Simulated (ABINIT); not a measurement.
# Ba2C (Fm-3m): from the cell to the phonon bands, part 3 of 3

How does Ba2C (Fm-3m) vibrate, and is this structure a minimum?

ABINIT 10.8.3; DFT PBE, scalar-relativistic, plane waves, PseudoDojo stringent norm-conserving pseudopotentials.

So far. Step 5 (Relaxation): The volume changes by -0.4 % in this run and stands -27.3 % from the first cell. Step 7 (Zone-centre response): The acoustic modes at Γ come out as far as 2.3 cm⁻¹ from zero, where they should vanish, a small numerical error. The relaxed cell has a = 7.037 Å (conventional setting).

The structure was built from a prototype and need not be the compound's stable phase.

In doubt: a PseudoDojo file used here is known to give poor structures and forces, so the values of those runs are not to be relied on.

## Step 9: Dispersion

anaddb transforms the dynamical matrices to force constants and back along the path; points of the mesh come back as solved, but for the sum rule and, in polar crystals, the LO-TO term at Γ; the rest is interpolation.

The input, anaddb.abi:

```
ddb_filepath "all_DDB"
output_file "anaddb.abo"
outdata_prefix "anaddb"
ifcflag 1
ngqpt 2 2 2
nqshft 1
q1shft 0.0 0.0 0.0
asr 1
chneut 0
dipdip 0
dipquad 0
quadquad 0
enunit 0
eivec 0
nph1l 62
qph1l 
    0.0 0.0 0.0 1.0
    0.05 0.0 0.05 1.0
    0.1 0.0 0.1 1.0
    0.15 0.0 0.15 1.0
    0.2 0.0 0.2 1.0
    0.25 0.0 0.25 1.0
    0.3 0.0 0.3 1.0
    0.35 0.0 0.35 1.0
    0.4 0.0 0.4 1.0
    0.45 0.0 0.45 1.0
    0.5 0.0 0.5 1.0
    0.5125 0.025 0.5125 1.0
    0.525 0.05 0.525 1.0
    0.5375 0.075 0.5375 1.0
    0.55 0.1 0.55 1.0
    0.5625 0.125 0.5625 1.0
    0.575 0.15 0.575 1.0
    0.5875 0.175 0.5875 1.0
    0.6 0.2 0.6 1.0
    0.6125 0.225 0.6125 1.0
    0.625 0.25 0.625 1.0
    0.375 0.375 0.75 1.0
    0.3375 0.3375 0.675 1.0
    0.3 0.3 0.6 1.0
    0.2625 0.2625 0.525 1.0
    0.225 0.225 0.45 1.0
    0.1875 0.1875 0.375 1.0
    0.15 0.15 0.3 1.0
    0.1125 0.1125 0.225 1.0
    0.075 0.075 0.15 1.0
    0.0375 0.0375 0.075 1.0
    0.0 0.0 0.0 1.0
    0.05 0.05 0.05 1.0
    0.1 0.1 0.1 1.0
    0.15 0.15 0.15 1.0
    0.2 0.2 0.2 1.0
    0.25 0.25 0.25 1.0
    0.3 0.3 0.3 1.0
    0.35 0.35 0.35 1.0
    0.4 0.4 0.4 1.0
    0.45 0.45 0.45 1.0
    0.5 0.5 0.5 1.0
    0.5 0.475 0.525 1.0
    0.5 0.45 0.55 1.0
    0.5 0.425 0.575 1.0
    0.5 0.4 0.6 1.0
    0.5 0.375 0.625 1.0
    0.5 0.35 0.65 1.0
    0.5 0.325 0.675 1.0
    0.5 0.3 0.7 1.0
    0.5 0.275 0.725 1.0
    0.5 0.25 0.75 1.0
    0.5 0.225 0.725 1.0
    0.5 0.2 0.7 1.0
    0.5 0.175 0.675 1.0
    0.5 0.15 0.65 1.0
    0.5 0.125 0.625 1.0
    0.5 0.1 0.6 1.0
    0.5 0.075 0.575 1.0
    0.5 0.05 0.55 1.0
    0.5 0.025 0.525 1.0
    0.5 0.0 0.5 1.0
```

The input, mrgddb.in:

```
all_DDB
merged
3
dfpt_gammao_DDB
dfpt_qo_DS1_DDB
dfpt_qo_DS2_DDB
```

Launch:

```bash
> mrgddb < mrgddb.in > mrgddb.log
> OMP_NUM_THREADS=1 anaddb anaddb.abi > anaddb.log
```

anaddb.abo, the main output file:

```text
[banners, grids, parts of the stress and lines that vanish by symmetry left out]
-outvars_anaddb: echo values of input variables ----------------------

 Flags :
[...]
Phonon wavevector (reduced coordinates) :  0.00000  0.00000  0.00000
 Phonon energies in Hartree :
[...]
Phonon frequencies in cm-1    :
-  0.000000E+00  0.000000E+00  0.000000E+00  7.217019E+01  7.217019E+01
-  7.217019E+01  1.965552E+02  1.965552E+02  1.965552E+02
[...]
Phonon wavevector (reduced coordinates) :  0.05000  0.00000  0.05000
 Phonon energies in Hartree :
[...]
Phonon frequencies in cm-1    :
-  5.154585E+00  5.154585E+00  1.961405E+01  7.123906E+01  7.278799E+01
-  7.278799E+01  1.947456E+02  1.947456E+02  1.997118E+02
[...]
Phonon wavevector (reduced coordinates) :  0.10000  0.00000  0.10000
 Phonon energies in Hartree :
[...]
Phonon frequencies in cm-1    :
-  9.807231E+00  9.807231E+00  3.827742E+01  6.840857E+01  7.448815E+01
-  7.448815E+01  1.893397E+02  1.893397E+02  2.086151E+02
[...]
Phonon wavevector (reduced coordinates) :  0.15000  0.00000  0.15000
 Phonon energies in Hartree :
[...]
Phonon frequencies in cm-1    :
-  1.352140E+01  1.352140E+01  5.527803E+01  6.356997E+01  7.687113E+01
-  7.687113E+01  1.804239E+02  1.804239E+02  2.217747E+02
[...]
Phonon wavevector (reduced coordinates) :  0.20000  0.00000  0.20000
 Phonon energies in Hartree :
[...]
Phonon frequencies in cm-1    :
-  1.599949E+01  1.599949E+01  5.653922E+01  7.020814E+01  7.942218E+01
-  7.942218E+01  1.682054E+02  1.682054E+02  2.372631E+02
  Phonon wavevector (reduced coordinates) :  0.25000  0.00000  0.25000
 Phonon energies in Hartree :
[...]
Phonon frequencies in cm-1    :
-  1.718263E+01  1.718263E+01  4.699732E+01  8.161162E+01  8.161162E+01
-  8.288159E+01  1.531176E+02  1.531176E+02  2.531921E+02
  Phonon wavevector (reduced coordinates) :  0.30000  0.00000  0.30000
 Phonon energies in Hartree :
[...]
Phonon frequencies in cm-1    :
-  1.741989E+01  1.741989E+01  3.415108E+01  8.285732E+01  8.285732E+01
-  9.322969E+01  1.360338E+02  1.360338E+02  2.679933E+02
  Phonon wavevector (reduced coordinates) :  0.35000  0.00000  0.35000
 Phonon energies in Hartree :
[...]
Phonon frequencies in cm-1    :
-  1.338339E+01  1.773496E+01  1.773496E+01  8.212647E+01  8.212647E+01
-  1.012401E+02  1.188215E+02  1.188215E+02  2.805002E+02
  Phonon wavevector (reduced coordinates) :  0.40000  0.00000  0.40000
 Phonon energies in Hartree :
[...]
Phonon frequencies in cm-1    :
- -2.521689E+01  1.978974E+01  1.978974E+01  7.697112E+01  7.697112E+01
-  1.055311E+02  1.055311E+02  1.069292E+02  2.899161E+02
  Phonon wavevector (reduced coordinates) :  0.45000  0.00000  0.45000
 Phonon energies in Hartree :
[...]
Phonon frequencies in cm-1    :
- -3.426203E+01  2.425354E+01  2.425354E+01  6.691167E+01  6.691167E+01
-  9.961427E+01  9.961427E+01  1.103255E+02  2.957428E+02
  Phonon wavevector (reduced coordinates) :  0.50000  0.00000  0.50000
 Phonon energies in Hartree :
[...]
Phonon frequencies in cm-1    :
- -3.690441E+01  2.741937E+01  2.741937E+01  6.094351E+01  6.094351E+01
-  9.828527E+01  9.828527E+01  1.114543E+02  2.977130E+02
  Phonon wavevector (reduced coordinates) :  0.51250  0.02500  0.51250
 Phonon energies in Hartree :
[...]
Phonon frequencies in cm-1    :
- -3.676890E+01  2.758560E+01  2.765631E+01  6.145954E+01  6.204119E+01
-  9.833471E+01  9.861468E+01  1.114214E+02  2.973008E+02
  Phonon wavevector (reduced coordinates) :  0.52500  0.05000  0.52500
 Phonon energies in Hartree :
[...]
Phonon frequencies in cm-1    :
- -3.636166E+01  2.807664E+01  2.835171E+01  6.296076E+01  6.506141E+01
-  9.849114E+01  9.967179E+01  1.113312E+02  2.960685E+02
  Phonon wavevector (reduced coordinates) :  0.53750  0.07500  0.53750
 Phonon energies in Hartree :
[...]
Phonon frequencies in cm-1    :
- -3.568047E+01  2.887083E+01  2.946295E+01  6.531404E+01  6.927909E+01
-  9.878106E+01  1.016549E+02  1.112225E+02  2.940289E+02
[...]
Phonon wavevector (reduced coordinates) :  0.50000  0.47500  0.52500
 Phonon energies in Hartree :
[...]
Phonon frequencies in cm-1    :
-  6.143890E+01  6.176838E+01  6.493672E+01  7.595313E+01  7.773811E+01
-  8.394748E+01  1.620716E+02  1.646749E+02  2.393912E+02
  Phonon wavevector (reduced coordinates) :  0.50000  0.45000  0.55000
 Phonon energies in Hartree :
[...]
Phonon frequencies in cm-1    :
-  5.680605E+01  5.716287E+01  6.459303E+01  7.627551E+01  8.184275E+01
-  8.600013E+01  1.589615E+02  1.692252E+02  2.370805E+02
  Phonon wavevector (reduced coordinates) :  0.50000  0.42500  0.57500
 Phonon energies in Hartree :
[...]
Phonon frequencies in cm-1    :
-  5.058889E+01  5.171471E+01  6.468597E+01  7.563668E+01  8.590532E+01
-  8.897074E+01  1.535235E+02  1.760795E+02  2.337629E+02
  Phonon wavevector (reduced coordinates) :  0.50000  0.40000  0.60000
 Phonon energies in Hartree :
[...]
Phonon frequencies in cm-1    :
-  4.379817E+01  4.558599E+01  6.488644E+01  7.435610E+01  8.946017E+01
-  9.213356E+01  1.455780E+02  1.843560E+02  2.300786E+02
  Phonon wavevector (reduced coordinates) :  0.50000  0.37500  0.62500
 Phonon energies in Hartree :
[...]
Phonon frequencies in cm-1    :
-  3.657805E+01  3.898242E+01  6.513363E+01  7.275644E+01  9.217509E+01
-  9.509077E+01  1.353072E+02  1.931194E+02  2.266202E+02
  Phonon wavevector (reduced coordinates) :  0.50000  0.35000  0.65000
 Phonon energies in Hartree :
[...]
Phonon frequencies in cm-1    :
-  2.895417E+01  3.203804E+01  6.540091E+01  7.107251E+01  9.338540E+01
-  9.765470E+01  1.237610E+02  2.015048E+02  2.237604E+02
[...]
Phonon wavevector (reduced coordinates) :  0.50000  0.02500  0.52500
 Phonon energies in Hartree :
[...]
Phonon frequencies in cm-1    :
- -3.663365E+01  2.731084E+01  2.831992E+01  6.120202E+01  6.379661E+01
-  9.837650E+01  9.899337E+01  1.113876E+02  2.968882E+02
  Phonon wavevector (reduced coordinates) :  0.50000  0.00000  0.50000
 Phonon energies in Hartree :
[...]
Phonon frequencies in cm-1    :
- -3.690441E+01  2.741937E+01  2.741937E+01  6.094351E+01  6.094351E+01
-  9.828527E+01  9.828527E+01  1.114543E+02  2.977130E+02
-
```

Wall time 0.53 s (1 thread of Arm Neoverse V2, shared host).

Numbers from this step:

| Item | Value |
| --- | --- |
| lowest frequency on the path | -36.90 cm⁻¹ |

Anaddb. The phonon branches at the labelled points (cm⁻¹):

```csv
point,branch 1,branch 2,branch 3,branch 4,branch 5,branch 6,branch 7,branch 8,branch 9
Γ,0,0,0,72,72,72,197,197,197
halfway,17,17,47,82,82,83,153,153,253
X,-37,27,27,61,61,98,98,112,298
halfway,-34,31,33,72,78,100,108,113,288
U,-22,40,44,84,85,106,113,153,260
jump to K,-22,40,44,84,85,106,113,153,260
halfway,25,63,64,66,68,86,176,178,222
Γ,0,0,0,72,72,72,197,197,197
halfway,46,46,50,73,73,76,181,181,219
L,63,63,66,75,75,83,163,163,240
halfway,37,39,65,73,92,95,135,193,227
W,-10,8,67,67,72,102,108,219,219
halfway,-30,24,44,66,80,100,110,137,277
X,-37,27,27,61,61,98,98,112,298
```

The phonon branches as a text plot (rows in cm⁻¹):

```
    291 |         ******                                      ***
    277 |        *      *
    263 |       *        **                                 **
    249 |      *
    235 |    **            *                  ********     *
    221 |   *               *  ***          **        *****
    207 |  *                 **   ***    ***           **  *
    193 |***                ***   *********           *
    179 |   *              *   *****       ***      **
    165 |    **                *              ******        *
    151 |      *          *  **                     **       *
    137 |       *        *  *                         *
    123 |        *      *  *                           *      *
    109 |         **********                            *********
     96 |       **  ****    ****                    *************
     82 |   ********   ******** *****      **********    *  ***
     68 |******     ****     ************************************
     54 |   ****           ***** *          ***    **       **
     40 |  *    *       ****      **      ***        **       *
     26 | *       ******    ******  *    **            **   *****
     12 | ********                ****  *                ***
     -2 |*                 *          **                 *
    -16 |                 *                               **
    -30 |         ********                                  *****
         Γ           X  U|K            Γ         L        W     X
```

The path dips to 37i cm⁻¹.

## Step 10: Sums over the zone

Sums over the zone need many more wavevectors than were solved, so the interpolation is sampled on a dense mesh.

The input, anaddb.abi:

```
ddb_filepath "all_DDB"
output_file "anaddb.abo"
outdata_prefix "anaddb"
ifcflag 1
ngqpt 2 2 2
nqshft 1
q1shft 0.0 0.0 0.0
asr 1
chneut 0
dipdip 0
dipquad 0
quadquad 0
prtdos 2
ng2qpt 11 11 11
dosdeltae 4.5563e-06
ntemper 11
temperinc 100.0
tempermin 0.0
```

Launch:

```bash
> OMP_NUM_THREADS=1 anaddb anaddb.abi > anaddb.log
```

anaddb.abo, the main output file:

```text
-outvars_anaddb: echo values of input variables ----------------------

 Flags :
     ifcflag         1
 Miscellaneous information :
         asr         1
      chneut         0
 Interatomic Force Constants Inputs :
      dipdip         0
     dipquad         0
    quadquad         0
      ifcana         0
      ifcout         0
 Description of grid 1 :
        brav         1
       ngqpt         2         2         2
      nqshft         1
      q1shft
                     0.00000000E+00  0.00000000E+00  0.00000000E+00
 Phonon DOS information :
   dosdeltae  4.55630000E-06
    dossmear  4.55633525E-06
 Description of grid 2 (Fourier interp. or BZ sampling):
      ng2qpt        11        11        11
      ngrids         4
      q2shft         0.00000000E+00  0.00000000E+00  0.00000000E+00

================================================================================

 read the DDB information and perform some checks

  ==== Info on the Cryst% object ====
 Real(R)+Recip(G) space primitive vectors, cartesian coordinates (Bohr,Bohr^-1):
 R(1)=  0.0000000  6.6490590  6.6490590  G(1)= -0.0751986  0.0751986  0.0751986
 R(2)=  6.6490590  0.0000000  6.6490590  G(2)=  0.0751986 -0.0751986  0.0751986
 R(3)=  6.6490590  6.6490590  0.0000000  G(3)=  0.0751986  0.0751986 -0.0751986
 Unit cell volume ucvol=  5.8790961E+02 bohr^3
 Angles (23,13,12)=  6.00000000E+01  6.00000000E+01  6.00000000E+01 degrees
 Time-reversal symmetry is present
 Reduced atomic positions [iatom, xred, symbol]:
    1)    0.2500000  0.2500000  0.2500000  Ba
    2)    0.7500000  0.7500000  0.7500000  Ba
    3)    0.0000000  0.0000000  0.0000000   C

 DDB file with 3 blocks has been read.

================================================================================

 Calculation of the interatomic forces

       Homogeneous q point set in the B.Z.
 Grid q points  :        8
  1)   0.00000000E+00  0.00000000E+00  0.00000000E+00
  2)   5.00000000E-01  0.00000000E+00  0.00000000E+00
  3)   0.00000000E+00  5.00000000E-01  0.00000000E+00
  4)   5.00000000E-01  5.00000000E-01  0.00000000E+00
  5)   0.00000000E+00  0.00000000E+00  5.00000000E-01
  6)   5.00000000E-01  0.00000000E+00  5.00000000E-01
  7)   0.00000000E+00  5.00000000E-01  5.00000000E-01
  8)   5.00000000E-01  5.00000000E-01  5.00000000E-01

 The interatomic forces have been obtained

================================================================================

 Calculation of phonon density of states

 Average speed of sound partial sums:     0.1039026195E-02 (at units)
-                                   =           2.2731 [km/s]

 Debye frequency from partial sums:     0.4834370890E-03 (Ha)
-                                 =     0.3180863241E+01 (THz)
-Debye temperature from partial sums:     0.1526573588E+03 (K)

 Average speed of sound:     0.2029263568E-04 (at units)
-                      =           0.0444 [km/s]

 Debye frequency from DOS:     0.9441737629E-05 (Ha)
-                        =     0.6212364926E-01 (THz)
-Debye temperature from DOS:     0.2981464934E+01 (K)

-
```

The job ended after 0.64 s (1 thread).

This step gave:

| Quantity | Value |
| --- | --- |
| share of modes beyond 3i cm⁻¹ on the dense interpolated mesh | 0.0184 |

The phonon density of states has structure finer than the step of the table below, so its rows give means over 20 cm⁻¹, whole bins alone (the curve runs from -66.9 to 327 cm⁻¹). Peaks (cm⁻¹: height): 27.1: 0.0723, 61.1: 0.0804, 77.1: 0.140, 101.1: 0.0744, 177.1: 0.0438, 233.1: 0.0447.

Tetrahedra. The phonon density of states by wavenumber; means over each step:

```csv
wavenumber (cm⁻¹),phonon density of states (1/cm⁻¹/cell)
-40,6.7e-4
-20,0.00560
0,0.00615
20,0.0332
40,0.0547
60,0.0543
80,0.108
100,0.0400
120,0.0169
140,0.0167
160,0.0236
180,0.0326
200,0.00707
220,0.0123
240,0.0241
260,0.00839
280,0.00434
300,3.4e-4
```

## Step 11: Results

* space group after relaxation: Fm-3m
* volume per atom: 29.0 Å³
* highest optical zone-centre mode (no LO-TO term): 196.7 cm⁻¹
* lowest optical zone-centre mode: 72.2 cm⁻¹
* q mesh: 2×2×2
* lowest mode on the q mesh (acoustic ones at the zone centre apart): -36.9 cm⁻¹
* imaginary modes on the q mesh: yes

**Reading.** Ba2C (Fm-3m) is unstable: a mode solved on the 2×2×2 mesh is imaginary, 37i cm⁻¹; its spectrum reaches 298 cm⁻¹. At the PBE level the optical modes of Ba2C (Fm-3m) at the zone centre run from 72 to 197 cm⁻¹. The most unstable solved mode lies at q = (0.5, 0.5, 0), on the zone boundary, so the distortion that it points to doubles the cell. These are harmonic frequencies at zero temperature: anharmonic shifts and linewidths and thermal expansion are left out. Spin-orbit coupling is left out, which can matter for the heavy elements here. In a metal the frequencies hang on the k mesh and the smearing, most of all near Kohn anomalies. The structure is a hypothetical one, built on a prototype.

[Host names and launcher messages were left out of these logs when they were recorded.]

[Logs are printed without paths, hosts, clocks, repeated set-up lines and the standing remarks that a program may print on its own settings, such as how far it seeks lower states.]

[Hosts, paths, dates, database ids (printed as entryN), source tags and the programs' standing remarks are cut or masked in the printed files.]
